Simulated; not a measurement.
Records of electronic-structure calculations.

### Ab initio dynamics of molten Sn (118 atoms)

The cell holds 118 atoms: 118 Sn. Cell: a = 15.521 Å, b = 15.521 Å, c = 15.521 Å, α = 90.0°, β = 90.0°, γ = 90.0°. 118 atoms (118 Sn) packed at random in a cube at 6.22 g/cm^3 and pushed apart as soft spheres; a start for melting by ab initio MD, not an equilibrated structure.

| Property | Result |
| --- | --- |
| method | Kohn-Sham DFT, PBE, PAW (set soft_2), plane waves |
| program | unnamed code |
| settings of one run | cutoff 420 eV, 1×1×1 k-mesh, Fermi-Dirac occupations, smearing width 0.144 eV, threads 32, repeats 1×1×1 |
| cost | 5 runs, 22 min in all on 1 × NVIDIA GB200 with 32 threads of Arm Neoverse V2, shared host (the runs of this entry) |
| notes | One k-point samples the zone, so gaps and level spacings can miss the band edges. Liquid at 1673 K: the slope of the later half of the mean square displacement gives diffusion coefficients of about 1.3e-4 cm²/s (Sn); over so short a run these are rough. 36 levels are partly filled, by over 2 % (at Γ alone), as in a metal. The pressure of a single frame lacks the kinetic term, about 0.75 GPa here. Sampling is at Γ alone, for a cell whose shortest periodic width is 16 Å, which is coarse for a cell with partly filled levels. |
| mean temperature, second half (liquid at 1673 K) | 1727 K |
| temperature swing, second half (liquid at 1673 K) | 148.9 K |
| mean pressure, second half (liquid at 1673 K) | 1.687 GPa |
| slope of the conserved energy against time, by least squares (liquid at 1673 K) | 0.0062 meV/atom/ps |
| free energy per atom | -6023.9916 eV/atom |
| pressure | 1.136 GPa |
| r.m.s. force component | 0.6652 eV/Å |
| wall time of the 5 DFT runs | 22 min |

Melting at 2510 K: by the end of the lags followed (0.47 ps), the atoms have a mean square displacement of 1.8 Å², too little over such short lags to show that the memory of the start is lost. Liquid at 1673 K: by the end of the lags followed (1.44 ps), the atoms have a mean square displacement of 10 Å², still rising in step with time, as in a fluid.

[Hosts, paths, dates, database ids (printed as entryN), source tags and the programs' standing remarks are cut or masked in the printed files.]
